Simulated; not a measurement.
# WSi2N4/WSi2N4 (MoSi2N4 type bilayer): the gap up the ladder of methods, part 2 of 2

Wanted: a ladder of band gaps for WSi2N4/WSi2N4 (MoSi2N4 type bilayer), cheapest first.

Density functionals, hybrids and G0W0, plane waves, PAW. Known limits of the many-body steps: not at the basis limit; coarse mesh for a sheet; no spin-orbit coupling.

So far. Step 2 (PBEsol on the 9×9×1 mesh): The gap is indirect, with the least direct gap 0.37 eV higher. Step 3 (PBEsol+SOC on the 9×9×1 mesh): The gap stands −0.01 eV against PBEsol.

### 4. HSE06 on the 9×9×1 mesh

The screened hybrid is the usual rung above semilocal functionals: a quarter of exact exchange, cut off beyond a few ångström.

This step: DFT, HSE06, plane waves, PAW; PAW set soft_1.

Input file input.yaml:

```yaml
crystal:
  lattice:
    - [2.8823017228, 0.0, 0.0]
    - [-1.4411508614, 2.4961465133, 0.0]
    - [0.0, 0.0, 57.6]
  atoms:
    - { symbol: W, position: [0.0, 0.0, 0.4113375034] }
    - { symbol: "N", position: [0.3333333333, 0.6666666667, 0.4328991526] }
    - { symbol: "N", position: [0.3333333333, 0.6666666667, 0.3897601813] }
    - { symbol: Si, position: [0.3333333333, 0.6666666667, 0.4630005138] }
    - { symbol: Si, position: [0.3333333333, 0.6666666667, 0.3596381681] }
    - { symbol: "N", position: [0.6666666667, 0.3333333333, 0.4717574588] }
    - { symbol: "N", position: [0.6666666667, 0.3333333333, 0.3508165489] }
    - { symbol: W, position: [0.3333333333, 0.6666666667, 0.5886624966] }
    - { symbol: "N", position: [0.0, 0.0, 0.6102398187] }
    - { symbol: "N", position: [0.0, 0.0, 0.5671008474] }
    - { symbol: Si, position: [0.0, 0.0, 0.6403618319] }
    - { symbol: Si, position: [0.0, 0.0, 0.5369994862] }
    - { symbol: "N", position: [0.6666666667, 0.3333333333, 0.6491834511] }
    - { symbol: "N", position: [0.6666666667, 0.3333333333, 0.5282425412] }
  periodic: [true, true, false]
kpoints:
  mp_grid: { grid: [9, 9, 1] }
  band_path:
    path: [[0.0, 0.0, 0.0], [0.5, 0.0, 0.0], [0.3333333333, 0.3333333333, 0.0]]
    npoints: 1
hamiltonian:
  xc: hse06
  pseudopotentials: { kind: paw, paw: { folder: soft_1 } }
scf:
  occupations: { method: fixed }
  n_extra_bands: 8
output:
  eigenvalues: true
```

Run with:

```bash
dft run input.yaml --threads 3 --pin off --max-ram 92160MiB --backend cuda --events-out ev --progress --plain --runs-dir out --devices 1 --max-vram 13GiB
```

Numbers of over 12 decimals in the logs are rounded to 6 here.

Log:

```text
[...]
GPUs: using 1 of 1 available (devices: 1).
[...]
davidson cushion auto → on  (no smearing: the cushion is to keep the highest requested band from converging to the state above it; pin scf.eigensolver.cushion to override)
[...]
GPU FFT provider: cuFFT
GPU libraries: cuBLAS 13.8.2, cuFFT 12.4.0, cuSOLVER 12.3.4
Crystal: 14 atoms, lattice volume = 414.412 Å³
Basis set: ecut = 420 eV, 8101 PW (Γ)
[...]
k-point 0: bands = [... 38 lower, -8.8517, -8.5693, -5.6259, -5.5614, -1.8017, -1.8017, -1.8017, -1.8017, ... 4 higher]
  k-point 1: bands = [... 38 lower, -8.6457, -8.4549, -5.9564, -5.9280, -2.0255, -1.9504, -1.8019, -1.8015, ... 4 higher]
  k-point 2: bands = [... 38 lower, -8.7998, -8.5507, -6.8377, -6.8293, -1.8594, -1.7850, -1.6958, -1.6950, ... 4 higher]
  k-point 11: bands = [... 38 lower, -8.7692, -8.5297, -5.9542, -5.9309, -2.9104, -2.9104, 0.2233, 0.2233, ... 4 higher]
  the weakly bound empty levels are not read free of the cell's end (exact_exchange)
[key lines of the parts left out:]
Free energy (F): -26403.596883 eV
Fermi energy:    -5.561365 eV
```

The job ended after 66 s (1 × NVIDIA H100 80GB HBM3 (shared by 6 runs) with 3 threads of AMD EPYC 7R13 (Zen 3), shared host; peak memory 2.6 GiB; 2.1 min of CPU time).

This step gave:

| Quantity | Value |
| --- | --- |
| gap | 2.651 eV |
| valence top at | Γ |
| conduction bottom at | K |
| least direct gap | 3.021 eV |
| ionisation potential (top face) | 5.561 eV |
| electron affinity (top face) | 2.910 eV |

The gap stands +0.60 eV against PBEsol.

### 5. G0W0@PBEsol, 9×9×1 mesh, 611 empty bands, screening to 75 eV, PAW set soft_1 files

G0W0 replaces the xc potential by the self-energy, built once from these orbitals. Only a window of levels is corrected, while the sums run over the empty bands that the input names. This step takes PAW set soft_1 files.

This step: G0W0 on PBEsol, plane waves, PAW; PAW set soft_1.

Edit input.yaml of step 4 so:

```diff
@@ -23,12 +23,13 @@
   mp_grid: { grid: [9, 9, 1] }
-  band_path:
-    path: [[0.0, 0.0, 0.0], [0.5, 0.0, 0.0], [0.3333333333, 0.3333333333, 0.0]]
-    npoints: 1
 hamiltonian:
-  xc: hse06
-  pseudopotentials: { kind: paw, paw: { folder: soft_1 } }
+  xc: pbesol
+  pseudopotentials: { kind: paw, paw: { folder: soft_1 }, xc_functional: pbe }
 scf:
   occupations: { method: fixed }
-  n_extra_bands: 8
-output:
-  eigenvalues: true
+  convergence: { dr2_threshold: 1.0e-10 }
+gw:
+  n_empty_bands: 611
+  ecut_chi: 75.0
+  qp_bands: [v4, c4]
+  qp_kpoints: band_edges
+  screening: { model: contour_deformation }
```

Log:

```text
GPUs: using 1 of 1 available (devices: 1).
[...]
GPU FFT provider: cuFFT
GPU libraries: cuBLAS 13.8.2, cuFFT 12.4.0, cuSOLVER 12.3.4
Crystal: 14 atoms, lattice volume = 414.412 Å³
Basis set: ecut = 420 eV, 8101 PW (Γ)
Bands: 56, of which v1, the nominal top of the filled ones, is band 42 counted from 1 (41 counted from 0)
Symmetry: 12 space group operations
[...]
k-points: 12 of 81
[...]
0    46     -2.2192   -15.1966    -3.7943   -19.9934  0.7748    -1.2005    -1.2167  root
[...]
11    43     -3.0862   -16.7192    -3.3206   -20.9084  0.7832    -2.2083    -2.2176  root
    11    44     -3.0862   -16.7192    -3.3206   -20.9084  0.7832    -2.2083    -2.2176  root
    11    45     -0.4146   -14.0496    -4.9320   -19.9505  0.7656     0.5789     0.5543  root
    11    46     -0.4146   -14.0496    -4.9320   -19.9505  0.7656     0.5789     0.5543  root
[key lines of the parts left out:]
SCF converged after 14 iterations
Free energy (F): -26044.106886 eV
Fermi energy:    -5.140444 eV
```

Wall time 3.6 min (1 × NVIDIA H100 80GB HBM3 (shared by 6 runs) with 3 threads); peak memory 3.2 GiB.

This step gave:

- bands summed: 653
- plane waves in the screening matrix: 573
- G0W0 gap on the mesh: 2.886 eV
- k of the valence top: 0, 0, 0
- k of the conduction bottom: 0.3333, 0.3333, 0
- starting gap on the mesh: 2.054 eV
- least direct G0W0 gap on the computed points: 3.239 eV

The gap on the mesh goes from 2.05 eV to 2.89 eV, a correction of +0.83 eV. Between the two edge states, bare exchange in place of the xc potential would open the gap by 5.25 eV, and correlation takes back 4.41 eV.

### 6. Gap and cost by level

Times are wall times on 1 × NVIDIA H100 80GB HBM3 (shared by 6 runs) with 3 threads of AMD EPYC 7R13 (Zen 3), shared host, good to a factor of about two. G0W0 rows are gaps on the mesh, lowered by the amount that the mesh misses the start's edges, a rough step that assumes the same correction there, and left as they are where G0W0 moved an edge. Each GW time includes its own self-consistent start, and the row with a band path holds that path's cost.

```
      level   mesh  empty bands, cutoff  gap (eV)  least direct gap (eV)     time
     PBEsol  9×9×1                    -      2.05                   2.43     13 s
 PBEsol+SOC  9×9×1                    -      2.04                   2.22     13 s
      HSE06  9×9×1                    -      2.65                   3.02     66 s
G0W0@PBEsol  9×9×1           611, 75 eV      2.89                      -  3.6 min
```

### 7. Summary of results

```yaml
pbesol: 2.05 eV
pbesol_soc: 2.04 eV
hse06: 2.65 eV
g0w0_pbesol: 2.89 eV (653 bands)
how_g0w0_is_read: gap on the mesh, lowered by the amount that the mesh misses the start's edges, a rough step that assumes the same correction there
known_limits: not at the basis limit; coarse mesh for a sheet; no spin-orbit coupling
```

**Reading.** The lowest rung within 0.25 eV of G0W0@PBEsol is HSE06 (2.65 eV). Of the functionals, HSE06 lies nearest G0W0@PBEsol (−0.24 eV), at 0.30 times its time. Spin-orbit coupling changes the PBEsol gap by −0.01 eV; only rows marked SOC hold it. Bands and cutoff are finite, so the gap is not at the basis limit. The miss can reach some tenths of an eV and take either sign; the mesh is an error of its own. The mesh in the plane is coarse for a sheet; gap and any exciton binding can still move on denser ones.

[Paths, hosts, dates, memory and timing lines, banners, echoed tables and standing remarks are left out of the program output.]

[Logs are printed without paths, hosts, clocks, repeated set-up lines and the standing remarks that a program may print on its own settings, such as how far it seeks lower states.]

[Runs of the session that timed out or met a known fault of the program may be left out.]

[Cells called generated may have been cut or substituted from an entry of the Crystallography Open Database or the Materials Project.]

[Hosts, paths, dates, database ids (printed as entryN), source tags and the programs' standing remarks are cut or masked in the printed files.]
